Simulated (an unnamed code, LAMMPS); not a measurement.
# Relaxing amorphous ZrO2 at 4.89 g/cm^3 (84 atoms), part 2 of 4

Wanted: the relaxed structure of amorphous ZrO2 at 4.89 g/cm^3 (84 atoms) and its electronic structure.

unnamed code; Kohn-Sham DFT, PBE, PAW (set soft_2), plane waves.

The cell: 28 Zr and 56 O. The quench rate of 50 K/ps is many orders above laboratory rates. The network of bonds at the start is that of the classical potential that made the cell. Only the Γ point is sampled in the main run, in a cell whose shortest periodic width is 11 Å.

So far. Step 3 (Single point at the start): Neighbours are counted within 2.82 Å (O-Zr).

## Step 4: Relaxation

With the cell held, the atoms are moved downhill towards a nearby minimum.

The input, input.yaml:

```yaml
crystal:
  lattice:
    - [10.5436, 0.0, 0.0]
    - [0.0, 10.5436, 0.0]
    - [0.0, 0.0, 10.5436]
  atoms:
    [... the 84 atom lines of step 3 ...]
kpoints:
  mp_grid: { grid: [1, 1, 1] }
hamiltonian:
  xc: pbe
scf:
  occupations: { method: fermi_dirac, width: 0.025 }
output:
  forces: true
relax:
  f_tol: 0.04
  max_steps: 250
```

Started as:

```
$ dft run input.yaml --threads 4 --pin off --max-ram 8192MiB --backend cpu --events-out ev --progress --plain --runs-dir out
```

Numbers of over 12 decimals in the logs are rounded to 6 here.

Output:

```text
[...]
Crystal: 84 atoms, lattice volume = 1172.106 Å³
Basis set: ecut = 420 eV, 22983 PW (Γ), exchange–correlation on 144×144×144 points (8 copies of the dense FFT grid, shifted against one another)
Bands: 420, of which v1, the nominal top of the filled ones, is band 336 counted from 1 (335 counted from 0)
Symmetry: 1 space group operations
[...]
k-points: 1
[...]
SCF iter   1: F=—  HF=-149057.349227 eV  |F-HF|=—  |Δ(HF+E_count)|=         —  Δρ=4.21e-3  dr2=1.74e-1  ethr=1.77e-3  ⟨swp⟩=5.0  Hψ=1549  notcnv=0  defer=46
[...]
SCF iter   6: F=-149057.337172 eV  HF=-149057.337137 eV  |F-HF|=3.47e-5  |Δ(HF+E_count)|=   1.55e-5  Δρ=4.99e-5  dr2=2.72e-5  ethr=5.95e-9  ⟨swp⟩=3.0  Hψ=1352  notcnv=0
SCF 1 converged in 6 iterations: F = -149057.337172 eV  dr2 = 2.72e-5
[...]
relax step   1: F+E_penalty+E_count = -149057.33717194 eV  Δ(F+E_penalty+E_count) = +0.000e0 eV  max|allowed force component| = 2.129e0 eV/Å  Δτ_max = 0.0000 Å  (6 SCF iters, dr2 threshold 4.00e-5 eV, accepted)
[...]
relax step   2: F+E_penalty+E_count = -149058.21540287 eV  Δ(F+E_penalty+E_count) = -8.782e-1 eV  max|allowed force component| = 9.811e-1 eV/Å  Δτ_max = 0.1323 Å  (7 SCF iters, dr2 threshold 1.00e-4 eV, accepted)
[...]
relax step   3: F+E_penalty+E_count = -149058.68703540 eV  Δ(F+E_penalty+E_count) = -4.716e-1 eV  max|allowed force component| = 4.246e-1 eV/Å  Δτ_max = 0.0706 Å  (6 SCF iters, dr2 threshold 6.02e-5 eV, accepted)
relax step   4: F+E_penalty+E_count = -149059.11963894 eV  Δ(F+E_penalty+E_count) = -4.326e-1 eV  max|allowed force component| = 2.718e-1 eV/Å  Δτ_max = 0.2000 Å  (7 SCF iters, dr2 threshold 3.38e-5 eV, accepted)
relax step   5: F+E_penalty+E_count = -149059.26349321 eV  Δ(F+E_penalty+E_count) = -1.439e-1 eV  max|allowed force component| = 1.582e-1 eV/Å  Δτ_max = 0.2000 Å  (7 SCF iters, dr2 threshold 1.38e-5 eV, accepted)
relax step   6: F+E_penalty+E_count = -149059.26800470 eV  Δ(F+E_penalty+E_count) = -4.511e-3 eV  max|allowed force component| = 2.448e-1 eV/Å  Δτ_max = 0.2000 Å  (7 SCF iters, dr2 threshold 8.47e-6 eV, accepted)
relax step   7: F+E_penalty+E_count = -149059.29857166 eV  Δ(F+E_penalty+E_count) = -3.057e-2 eV  max|allowed force component| = 1.956e-1 eV/Å  Δτ_max = 0.1903 Å  (7 SCF iters, dr2 threshold 2.03e-5 eV, accepted)
relax step   8: F+E_penalty+E_count = -149059.30653476 eV  Δ(F+E_penalty+E_count) = -7.963e-3 eV  max|allowed force component| = 1.401e-1 eV/Å  Δτ_max = 0.0742 Å  (6 SCF iters, dr2 threshold 2.44e-5 eV, accepted)
relax step   9: F+E_penalty+E_count = -149059.30393540 eV  Δ(F+E_penalty+E_count) = +2.599e-3 eV  max|allowed force component| = 6.834e-2 eV/Å  Δτ_max = 0.2000 Å  (7 SCF iters, dr2 threshold 1.01e-5 eV, rejected (line search))
relax step  10: F+E_penalty+E_count = -149059.31165260 eV  Δ(F+E_penalty+E_count) = -5.118e-3 eV  max|allowed force component| = 7.187e-2 eV/Å  Δτ_max = 0.0873 Å  (9 SCF iters, accepted)
relax step  11: F+E_penalty+E_count = -149059.31233607 eV  Δ(F+E_penalty+E_count) = -6.835e-4 eV  max|allowed force component| = 4.751e-2 eV/Å  Δτ_max = 0.0122 Å  (8 SCF iters, accepted)
[...]
relax step  12: F+E_penalty+E_count = -149059.31300741 eV  Δ(F+E_penalty+E_count) = -6.713e-4 eV  max|allowed force component| = 1.622e-2 eV/Å  Δτ_max = 0.0125 Å  (7 SCF iters, accepted)
SCF converged after 7 iterations
Free energy (F): -149059.313007 eV
[...]
Internal energy: -149059.313007 eV  (E = F + TS)
E sigma→0 (E₀):  -149059.313007 eV
Fermi energy:    9.678843 eV
[...]
--- Forces (eV/Å), atoms counted from 1 ---
  atom   1  Zr     0.01094573    -0.00149464    -0.00265000
  atom   2  Zr     0.00153754    -0.00179478     0.00407369
  atom   3  Zr    -0.00398104     0.00080172    -0.00218013
  atom   4  Zr     0.00081721     0.00015870    -0.00532306
  atom   5  Zr    -0.00724397     0.01166671    -0.00411478
  atom   6  Zr    -0.00652370     0.00465776     0.00672991
  atom   7  Zr    -0.00640056     0.00304983     0.00934922
  atom   8  Zr    -0.00093781    -0.00142311    -0.00535947
  atom   9  Zr    -0.00876316    -0.00800731     0.00204323
  atom  10  Zr     0.00807403     0.00615775    -0.00627849
  atom  11  Zr    -0.00397609     0.00039569    -0.01191570
  atom  12  Zr    -0.00792174     0.00696099     0.00687910
  atom  13  Zr    -0.00065158    -0.00042486     0.00610374
  atom  14  Zr     0.00428412     0.00182575     0.00255640
[...]
atom  83  O     -0.00283539    -0.00125650     0.00618676
  atom  84  O      0.00128134     0.00244698     0.00581724
  max |Σ_I F_I| component: 3.60e-5 eV/Å
--- Relaxed structure (12 steps of the walk, 11 accepted, 0 SCFs on fresh bases) ---
  F+E_penalty+E_count = -149059.31300741 eV   max|allowed force component| = 1.622e-2 eV/Å
  atoms:
    - { symbol: Zr, position: [0.927584, 0.555061, 0.744937] }
    - { symbol: Zr, position: [0.277519, 0.734160, 0.279165] }
    - { symbol: Zr, position: [0.395857, 0.886856, 0.916934] }
    - { symbol: Zr, position: [0.733174, 0.746145, 0.991020] }
[...]
- { symbol: O, position: [0.383987, 0.530385, 0.962498] }
```

Wall time 2.4 min (4 threads of Arm Neoverse V1, shared host); peak memory 1.6 GiB.

Relaxation path:

```tsv
step	energy less that of the first step (eV)	largest force component (eV/Å)
1	0.0000	2.1287
2	-0.8782	0.9811
3	-1.3499	0.4246
4	-1.7825	0.2718
5	-1.9263	0.1582
6	-1.9308	0.2448
7	-1.9614	0.1956
8	-1.9694	0.1401
9	-1.9668	0.0683
10	-1.9745	0.0719
11	-1.9752	0.0475
12	-1.9758	0.0162
```

Relaxation step 9 was tried and not accepted.

The atoms that moved most (Å):

```tsv
atom	dx	dy	dz	length
O46	-0.350	0.258	-0.357	0.563
O37	0.203	-0.002	-0.412	0.459
O45	-0.228	0.155	0.266	0.383
O70	-0.233	0.290	0.004	0.372
O75	-0.239	-0.172	-0.180	0.346
O47	0.164	-0.144	-0.220	0.310
Zr15	0.191	0.086	0.138	0.251
O67	-0.189	0.115	-0.103	0.243
```

The relaxation changed the energy by -23.5 meV/atom, and atoms moved by 0.17 Å r.m.s., 0.56 Å at most.

## Step 5: Structure statistics after relaxation

Bonds before and after, by the cutoffs listed below:

```tsv
pair	bonds before	bonds after	mean before (Å)	mean after (Å)	spread before (Å)	spread after (Å)
O-Zr	170	171	2.167	2.170	0.111	0.136
```

Density 4.89 g/cm³, 13.95 Å³ an atom.

g(r), total and by pair (bins of 0.2 Å):

```tsv
r (Å)	total	O-O	O-Zr	Zr-Zr
1.90	0.31	0.00	0.69	0.00
2.10	3.38	0.00	7.60	0.00
2.30	0.97	0.00	2.17	0.00
2.50	0.42	0.65	0.29	0.00
2.70	0.94	1.95	0.16	0.00
2.90	1.21	2.62	0.11	0.00
3.10	1.04	2.13	0.18	0.12
3.30	1.01	1.43	0.43	1.71
3.50	0.79	0.63	0.38	3.02
3.70	1.00	0.71	0.91	2.51
3.90	0.92	0.67	0.86	2.19
4.10	1.06	0.84	1.15	1.50
4.30	0.94	0.84	1.14	0.52
4.50	1.01	0.67	1.49	0.42
4.70	0.98	0.54	1.52	0.53
4.90	1.04	0.94	1.30	0.45
5.10	1.03	1.08	1.08	0.55
```

Bonds by pair of elements; cutoffs follow the first minimum of g(r), held within bounds set by covalent radii, and pairs that aren't listed don't count as bonded:

```tsv
pair A-B	cutoff (Å)	bonds	mean length (Å)	spread (Å)	shortest (Å)	B about A	A about B
O-Zr	2.82	171	2.17	0.136	1.93	3.05	6.11
```

How many atoms have how many bonded neighbours:

```tsv
element	mean	2	3	4	5	6	7
O	3.05	4	45	7	0	0	0
Zr	6.11	0	0	0	4	17	7
```

Bond angles (no mean is given where the spread exceeds 20°):

```tsv
angle	count	mean (°)	spread (°)
O-Zr-O	442	-	-
Zr-O-Zr	181	116	17.3
```

Bond length by coordination (bonds to H left out):

```tsv
element	coordination	atoms	mean bond length (Å)
O	2	4	2
O	3	45	2.16
O	4	7	2.27
Zr	5	4	2.08
Zr	6	17	2.16
Zr	7	7	2.23
```

For some of the pairs, g(r) has its first main peak near 3.0 Å (O-O), 2.1 Å (O-Zr) and 3.5 Å (Zr-Zr). By these cutoffs 80 % of O atoms have 3 and 61 % of Zr atoms have 6 bonded neighbours. Bonds at O atoms with 2 neighbours average 2.00 Å, against 2.27 Å at those with 4.

(Part 2 of 4 ends here.)

[Logs are printed without paths, hosts, clocks, repeated set-up lines and the standing remarks that a program may print on its own settings, such as how far it seeks lower states.]

[Hosts, paths, dates, database ids (printed as entryN), source tags and the programs' standing remarks are cut or masked in the printed files.]
